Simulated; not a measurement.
# OCH3 on Ti(0001), fcc start, 2x2 cell: work function, bands and core levels, part 3 of 3

Wanted: core-level shifts and unfolded surface bands for OCH3 on Ti(0001), fcc start, 2x2 cell.

DFT, PBE, plane-wave PAW, default files, scalar-relativistic.

So far, work function, upper face (eV): step 2 (the clean face) 4.41; step 3 (relaxation) 2.94; step 4 (bands by layer) 2.94.

## 5. Core levels by total-energy differences

Core levels are what XPS measures. Each chosen atom gets a core hole in a self-consistent pass of its own.

File input.yaml:

```yaml
crystal:
  lattice:
    - [5.88, 0.0, 0.0]
    - [2.94, 5.0922293743, 0.0]
    - [0.0, 0.0, 24.925]
  atoms:
    - { symbol: H, position: [0.3708168762, 0.0668565812, 0.7011519772] }
    - { symbol: H, position: [1.0623171033, 0.3708500617, 0.7011631702] }
    - { symbol: H, position: [0.0668205318, 1.0623470338, 0.7011675061] }
    - { symbol: C_h, position: [0.1666360063, 0.1666849076, 0.6866651056] }
    - { symbol: O_h, position: [0.1665795207, 0.1666924962, 0.6286851024] }
    - { symbol: Ti, position: [-0.0020338674, -0.0020945844, 0.5801610292] }
    - { symbol: Ti_h, position: [0.5039987302, -0.0019741759, 0.5801543868] }
    - { symbol: Ti, position: [-0.0020754785, 0.5041046895, 0.5801588351] }
    - { symbol: Ti_h, position: [0.5000314836, 0.4999846694, 0.5740845278] }
    - { symbol: Ti, position: [0.8392762395, 0.3303465386, 0.4911387118] }
    - { symbol: Ti, position: [0.330331392, 0.3303638173, 0.4911423696] }
    - { symbol: Ti, position: [0.8333480523, 0.8333232391, 0.490932545] }
    - { symbol: Ti, position: [0.3303755356, 0.8392958927, 0.4911410564] }
    - { symbol: Ti_h, position: [0.0, 0.0, 0.394182548] }
    - { symbol: Ti, position: [0.5, 0.0, 0.394182548] }
    - { symbol: Ti, position: [0.0, 0.5, 0.394182548] }
    - { symbol: Ti, position: [0.5, 0.5, 0.394182548] }
    - { symbol: Ti, position: [0.833333333, 0.333333333, 0.300902708] }
    - { symbol: Ti, position: [0.333333333, 0.333333333, 0.300902708] }
    - { symbol: Ti, position: [0.833333333, 0.833333333, 0.300902708] }
    - { symbol: Ti, position: [0.333333333, 0.833333333, 0.300902708] }
kpoints:
  mp_grid: { grid: [6, 6, 1] }
scf:
  occupations: { method: fermi_dirac, width: 0.05 }
  n_extra_bands: 16
hamiltonian:
  xc: pbe
  pseudopotentials: { kind: paw }
output:
  forces: true
  write_potential: true
  volumetric_format: []
  core_levels:
    shells: { C_h: "1s", O_h: "1s", Ti_h: "2p" }
    counted_from: fermi_level
    add_spin: always
efield:
  axis: 3
  dipole_correction: true
```

Run with:

```bash
$ dft run input.yaml --threads 8 --pin off --max-ram 20480MiB --backend cpu --events-out ev --progress --plain --runs-dir out
```

Wall time 64 min (8 threads of Arm Neoverse N1, shared host); peak memory 8 GiB.

The run was cut off at the time limit after its SCF loop had closed; no result of it is taken.

## 6. A slab without images along the normal

Cutting the Coulomb interaction along the normal removes the images by another route.

File input.yaml:

```yaml
crystal:
  lattice:
    - [5.88, 0.0, 0.0]
    - [2.94, 5.0922293743, 0.0]
    - [0.0, 0.0, 24.925]
  atoms:
    - { symbol: H, position: [0.3708168762, 0.0668565812, 0.7011519772] }
    - { symbol: H, position: [1.0623171033, 0.3708500617, 0.7011631702] }
    - { symbol: H, position: [0.0668205318, 1.0623470338, 0.7011675061] }
    - { symbol: C, position: [0.1666360063, 0.1666849076, 0.6866651056] }
    - { symbol: O, position: [0.1665795207, 0.1666924962, 0.6286851024] }
    - { symbol: Ti, position: [-0.0020338674, -0.0020945844, 0.5801610292] }
    - { symbol: Ti, position: [0.5039987302, -0.0019741759, 0.5801543868] }
    - { symbol: Ti, position: [-0.0020754785, 0.5041046895, 0.5801588351] }
    - { symbol: Ti, position: [0.5000314836, 0.4999846694, 0.5740845278] }
    - { symbol: Ti, position: [0.8392762395, 0.3303465386, 0.4911387118] }
    - { symbol: Ti, position: [0.330331392, 0.3303638173, 0.4911423696] }
    - { symbol: Ti, position: [0.8333480523, 0.8333232391, 0.490932545] }
    - { symbol: Ti, position: [0.3303755356, 0.8392958927, 0.4911410564] }
    - { symbol: Ti, position: [0.0, 0.0, 0.394182548] }
    - { symbol: Ti, position: [0.5, 0.0, 0.394182548] }
    - { symbol: Ti, position: [0.0, 0.5, 0.394182548] }
    - { symbol: Ti, position: [0.5, 0.5, 0.394182548] }
    - { symbol: Ti, position: [0.833333333, 0.333333333, 0.300902708] }
    - { symbol: Ti, position: [0.333333333, 0.333333333, 0.300902708] }
    - { symbol: Ti, position: [0.833333333, 0.833333333, 0.300902708] }
    - { symbol: Ti, position: [0.333333333, 0.833333333, 0.300902708] }
  periodic: [true, true, false]
kpoints:
  mp_grid: { grid: [6, 6, 1] }
scf:
  occupations: { method: fermi_dirac, width: 0.05 }
  n_extra_bands: 21
hamiltonian:
  xc: pbe
  pseudopotentials: { kind: paw }
output:
  forces: true
  write_potential: true
  volumetric_format: []
  dos:
    projected:
      site_lists:
        adsorbate: [0, 1, 2, 3, 4]
        layer_1: [5, 6, 7, 8]
        layer_2: [9, 10, 11, 12]
        layer_3: [13, 14, 15, 16]
        other_layers: [17, 18, 19, 20]
    de: 0.05
    e_range: [-30, 12]
    method: { smearing: { sigma: 0.15, scheme: gaussian } }
```

It took 3 min on 8 threads; peak memory 6.6 GiB.

This step gave:

| Quantity | Value |
| --- | --- |
| free energy | -40855.7860 eV |
| Fermi energy | -3.713 eV |
| work function, lower face | 4.487 eV |

The planar mean, electrostatic potential oscillates, so the rows of the table below give means over windows of 1 Å about each position, cut where the curve ends. Its maxima inside the range that stand out by 2 % of the span (Å: eV): 8.6: -0.371, 11.1: -0.0479, 13.3: -1.33, 16.3: 2.15. Its minima: 7.4: -12.9, 9.8: -12.6, 12.3: -12.6, 14.4: -12.8, 17.4: -1.40.

From the Fermi level. Table of planar mean, electrostatic potential by z; means over each step:

```tsv
z (Å)	planar mean, electrostatic potential (eV)
0	4.49
1	4.49
2	4.49
3	4.48
4	4.46
5	4.21
6	2.19
7	-8.11
8	-7.74
9	-3.99
10	-10.7
11	-1.68
12	-10.2
13	-5.07
14	-8.66
15	-7.77
16	0.521
17	0.0290
18	1.66
19	2.90
20	2.94
21	2.94
22	2.94
23	2.94
24	2.94
25	2.94
26	2.94
27	2.94
28	2.94
29	2.94
30	2.94
31	2.94
32	2.94
33	2.94
34	3.28
35	4.35
36	4.49
37	4.49
38	4.49
39	4.49
40	4.49
41	4.49
42	4.49
43	4.49
```

Side by side:

```tsv
quantity	this run	base run	difference
work function, upper face (eV)	2.9396	2.9398	-2.0e-4
work function, lower face (eV)	4.4865	4.4861	4.0e-4
```

The work function move by 0.00 eV at most against the base run, so this change doesn't matter for them.

## 7. Summary of results

```yaml
work_function: 2.94 eV (other face 4.49 eV)
change_from_the_clean_face: -1.47 eV
ti_3d_centre_of_the_filled_part_above_minus_10_ev_from_the_plotted_curve_layer_3: -1.31 eV
ti_3d_centre_of_the_filled_part_above_minus_10_ev_from_the_plotted_curve_layer_1: -1.40 eV
```

What this shows: The Fermi level of OCH3 on Ti(0001), fcc start, 2x2 cell lies 2.94 eV (other face 4.49 eV) below the vacuum, a change of -1.47 eV from the clean face. Only the strongest levels a point were stored, too few to count surface states. After relaxation O5 stands 1.25 Å above the top layer, bonded to 3 Ti atoms at 2.10 Å. The bare lower face differs from the lower face of the clean 1×1 slab by 0.00 eV, a measure of the error from mesh and slab. A full set of core levels wasn't obtained: the run with holes didn't end in its time. At 21.2 eV the valence spectrum has its highest listed peaks within 10.8 eV at 0.8 eV (Ti 3d), 1.7 eV (Ti 3d), 5.0 eV (O 2p) and 8.3 eV (mixed, C 2p leading). At 1486.7 eV the valence spectrum has its highest listed peaks within 13 eV at 0.8 eV (Ti 3d), 1.9 eV (Ti 3d), 3.5 eV (Ti 4s) and 5.0 eV (mixed, Ti 4s leading), and the deeper O 2s line at 22.1 eV is higher still. The shell named is the one with most of the intensity, cross sections included, not always the one with most states there. In the main run, from 1486.7 eV towards hard X-rays the Ti 4s share grows by 40 points, as its cross section falls more slowly with photon energy than those of the shells it gains on. With Coulomb interaction cut along the normal, the work function stays within 0.02 eV. The run has no spin polarisation and ends without a clear gap; with its odd electron count, a magnetic or distorted insulating state may lie lower. The slab's own atoms span 7.0 Å, so bulk bands appear as a few quantum-well levels, and states of the two faces can mix. The program warns of density or levels in the vacuum in some of these runs, so vacuum levels and energy differences can be a little off.

[Logs are printed without paths, hosts, clocks, repeated set-up lines and the standing remarks that a program may print on its own settings, such as how far it seeks lower states.]

[Hosts, paths, dates, database ids (printed as entryN), source tags and the programs' standing remarks are cut or masked in the printed files.]

[Maps of the electrostatic potential energy from the program leave out the sawtooth potential of an applied field or a dipole correction, so their vacuum need not be flat; work functions include it.]
